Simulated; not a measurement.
# NiO2 monolayer: which magnetic order is lowest, part 2 of 2

Aim: find out whether NiO2 monolayer carries moments, and which collinear order costs least.

Plane-wave spin-polarised DFT; first run at r²SCAN with U = 2.4 eV on Ni d; each input names its own settings.

So far. Step 4 (Run 1 (ferro +)): The run ends non-magnetic by the rule used here (no moment over 0.15 μB; the largest is 0.000).

## (5) Run 2 (antiferro q=(1/2,0,0) +−)

Level of this step: r²SCAN with U = 2.4 eV on Ni d; plane-wave spin-polarised DFT, collinear, PAW, self-consistent single point; PAW set soft_1.

Wavevectors q are in fractions of the reciprocal vectors of the first cell as typed.

Opposed moments come next; the k mesh has the same density, so that energies compare.

The cell is doubled to 6 atoms to hold this order.

input.yaml

```yaml
crystal:
  lattice:
    - [5.62927072, -4.2e-07, 0.0]
    - [-1.40678236, 2.43723679, 0.0]
    - [0.0, 0.0, 17.090691]
  atoms:
    - { symbol: Ni, position: [0.0, 0.0, 0.5], spin: 2.0 }
    - { symbol: Ni, position: [0.5, 0.0, 0.5], spin: -2.0 }
    - { symbol: O, position: [0.3332654, 0.3332654, 0.5542207] }
    - { symbol: O, position: [0.8332654, 0.3332654, 0.5542207] }
    - { symbol: O, position: [0.1667346, 0.6667346, 0.4457793] }
    - { symbol: O, position: [0.6667346, 0.6667346, 0.4457793] }
magnetization:
  spin_polarized: true
kpoints:
  mp_grid: { grid: [6, 12, 1] }
hamiltonian:
  xc: r2scan
  hubbard:
    sites: [{ species: Ni, l: d, u_eff: 2.4 }]
    projectors: ortho-atomic
  pseudopotentials: { kind: paw, paw: { folder: soft_1 } }
scf:
  occupations: { method: fermi_dirac, width: 0.1 }
checkpoint:
  write: ground.run
  compress: false
  write_wavefunctions: false
  write_every: 100000
```

Command:

```sh
> dft run input.yaml --threads 4 --pin off --max-ram 8192MiB --backend cpu --events-out ev --progress --plain --runs-dir out
```

Numbers of over 12 decimals in the logs are rounded to 6 here.

What it wrote:

```text
[...]
Crystal: 6 atoms, lattice volume = 234.482 Å³
Basis set: ecut = 500 eV, 5961 PW (Γ), exchange–correlation on 180×96×500 points (64 copies of the dense FFT grid, shifted against one another)
Bands: 39, of which v1, the nominal top of the filled ones, is band 30 counted from 1 (29 counted from 0)
Symmetry: 4 space group operations
[...]
k-points: 25 of 72
[...]
Starting moments: Σ|m| = 4 μB on 2 of 6 sites
Starting magnetic order: antiferromagnet; a translation exchanges its spin sublattices: spin-degenerate at every k-point
[...]
the translation (0.5, 0, 0) carries every atom to within crystal.symmetry.tolerance of an atom of its element with the starting moment reversed, but both spin channels are solved: the dense FFT box has an odd point count along it
SCF iter   1: F=—  HF=-13955.813066 eV  |F-HF|=—  |Δ(HF+E_count)|=         —  Δρ=5.59e-2 (↑5.59e-2 ↓5.59e-2)  dr2=2.38e1  dr2_τ=2.98e-1  dr2_m=2.21e-1  M=0.000 μB ∫|m|=3.863 μB  β_m=1.00  ethr=3.10e-3  ⟨swp⟩=8.8  Hψ=9410  notcnv=0  defer=22
[...]
SCF iter  34: F=-13957.232888 eV  HF=-13957.232888 eV  |F-HF|=8.00e-11  |Δ(HF+E_count)|=  3.82e-11  Δρ=1.74e-7 (↑1.36e-7 ↓1.74e-7)  dr2=6.29e-12  dr2_τ=8.24e-13  dr2_m=4.96e-11  M=-0.000 μB ∫|m|=0.000 μB  ethr=1.00e-12  ⟨swp⟩=1.0  Hψ=4051  notcnv=0
SCF 1 converged in 34 iterations: F = -13957.232888 eV  dr2 = 6.29e-12
[...]
Symmetry: 1 space group operations
k-points: 38 of 72 (time reversal used)
SCF iter   1: F=-13935.890843 eV  HF=-13955.960634 eV  |F-HF|=2.01e1  |Δ(HF+E_count)|=         —  Δρ=5.86e-2 (↑5.86e-2 ↓5.86e-2)  dr2=2.57e1  dr2_τ=2.97e-1  dr2_m=4.57e-1  M=-0.000 μB ∫|m|=4.178 μB  β_m=0.30  ethr=3.10e-3  ⟨swp⟩=8.7  Hψ=14647  notcnv=0  defer=32
[...]
SCF iter  15: F=-13957.232507 eV  HF=-13957.232375 eV  |F-HF|=1.32e-4  |Δ(HF+E_count)|=   4.88e-4  Δρ=2.93e-4 (↑2.93e-4 ↓2.92e-4)  dr2=1.06e-4  dr2_τ=5.07e-6  dr2_m=1.35e-4  M=0.000 μB ∫|m|=0.061 μB  β_m=0.30  ethr=3.18e-6  ⟨swp⟩=2.1  Hψ=4287  notcnv=0  defer=76  κ⁻¹=1.4e-3(r=8)
an SCF from antiferromagnetic starting moments (2.00, -2.00, 0.00, 0.00, 0.00, 0.00 Bohr magnetons, atom by atom) was given up at its iteration 15, 0.38 meV above the state that the run had reached, since its moments had collapsed: that state stands
[...]
SCF converged after 34 iterations
Magnetization: -0.0000 μB (30.0000 up, 30.0000 down)
Absolute magnetization: 0.0000 μB (∫|ρ↑−ρ↓|, with the PAW one-centre terms)
[...]
Per-site moments (μB) at R_I (Å): [(8.066280016364817e-6, 0.771573), (-1.4735919759226364e-5, 0.771573), (1.8548335985549977e-6, 0.771573), (1.3668543706488269e-6, 0.771573), (1.3668543706740475e-6, 0.771573), (1.854833598580993e-6, 0.771573)]
Free energy (F): -13957.232888 eV
[...]
Internal energy: -13957.232821 eV  (E = F + TS)
E sigma→0 (E₀):  -13957.232854 eV
Entropy (-TS):   -0.000067 eV (-0.011 meV/atom)
Fermi energy:    -3.939967 eV
[...]
--- Band table (eV; the first three rows and the last of 50) ---
  k-point 0 ↑: bands = [... 26 lower, -5.6465, -5.3918, -5.3891, -5.2843, -2.5457, -1.8866, -1.7885, -1.7869, ... 5 higher]
  k-point 1 ↑: bands = [... 26 lower, -5.8044, -5.4982, -5.3728, -5.1067, -2.5583, -2.0233, -2.0193, -1.8311, ... 5 higher]
  k-point 2 ↑: bands = [... 26 lower, -5.4723, -5.4035, -5.1925, -5.1274, -2.5767, -2.5511, -2.3158, -1.9185, ... 5 higher]
  k-point 24 ↓: bands = [... 26 lower, -6.1818, -6.1818, -5.3286, -5.3286, -2.5497, -2.5496, -2.5058, -2.5058, ... 5 higher]
Occupation matrices written to <dir>
```

It took 6.1 min on 4 threads of Arm Neoverse N1, shared host; peak memory 1.6 GiB.

The site moment vanishes on all atoms.

The run ends non-magnetic by the rule used here (no moment over 0.15 μB; the largest is 0.000).

## (6) Order 3, typed as antiferro q=(0,1/2,0) +−

A self-consistent run from these starting moments shows which magnetic state they lead to.

This order needs a doubled cell of 6 atoms.

This run holds the same structure in another cell (a 5.629 → 2.815 Å, b 2.814 → 5.628 Å).

input.yaml, the sections that differ from step 5:

```yaml
crystal:
  lattice:
    - [2.81463536, -2.1e-07, 0.0]
    - [-2.81356472, 4.87447358, 0.0]
    - [0.0, 0.0, 17.090691]
  atoms:
    - { symbol: Ni, position: [0.0, 0.0, 0.5], spin: 2.0 }
    - { symbol: Ni, position: [0.0, 0.5, 0.5], spin: -2.0 }
    - { symbol: O, position: [0.6665308, 0.1666327, 0.5542207] }
    - { symbol: O, position: [0.6665308, 0.6666327, 0.5542207] }
    - { symbol: O, position: [0.3334692, 0.3333673, 0.4457793] }
    - { symbol: O, position: [0.3334692, 0.8333673, 0.4457793] }
kpoints:
  mp_grid: { grid: [12, 6, 1] }
# magnetization, hamiltonian, scf, checkpoint: as in step 5
```

What it wrote:

```text
[...]
Crystal: 6 atoms, lattice volume = 234.482 Å³
Basis set: ecut = 500 eV, 5967 PW (Γ), exchange–correlation on 96×180×500 points (64 copies of the dense FFT grid, shifted against one another)
Bands: 39, of which v1, the nominal top of the filled ones, is band 30 counted from 1 (29 counted from 0)
Symmetry: 2 space group operations
[...]
k-points: 38 of 72
[...]
k-point 1 ↑: bands = [... 26 lower, -5.7074, -5.4982, -5.3728, -5.1067, -2.6458, -2.0193, -1.9059, -1.8311, ... 5 higher]
  k-point 2 ↑: bands = [... 26 lower, -5.4035, -5.2935, -5.1925, -5.1274, -2.8716, -2.5511, -1.9490, -1.9185, ... 5 higher]
  k-point 37 ↓: bands = [... 26 lower, -6.1826, -6.1826, -5.3286, -5.3285, -2.5500, -2.5499, -2.5061, -2.5061, ... 5 higher]
Occupation matrices written to <dir>
[key lines of the parts left out:]
SCF converged after 31 iterations
Magnetization: -0.0000 μB (30.0000 up, 30.0000 down)
Free energy (F): -13957.232888 eV
Fermi energy:    -3.939969 eV
```

It took 7.1 min on 4 threads; peak memory 1.8 GiB.

The site moment vanishes on all atoms.

The run ends non-magnetic by the rule used here (no moment over 0.15 μB; the largest is 0.000).

## (7) What came out

| Item | Value |
| --- | --- |
| lowest state found | non-magnetic |
| starts that kept a moment | 0 of 3 |

What this shows: None of the 3 starts keeps a moment, so these runs find no magnetism at this level; orders in larger cells may still exist. The runs' energies spread over under 0.001 meV an atom.

**Limits.** Only the starts of this study were tried, which is no proof of the ground state: further patterns and wavevectors are not in the ranking.

[Logs and program files are shortened in this print: banners, set-up blocks, solver, clock and traceback lines can be left out without a mark of their own.]

[Logs are printed without paths, hosts, clocks, repeated set-up lines and the standing remarks that a program may print on its own settings, such as how far it seeks lower states.]

[Hosts, paths, dates, database ids (printed as entryN), source tags and the programs' standing remarks are cut or masked in the printed files.]

[Where a cell is said to come from a database of computed structures, the database is the Materials Project.]
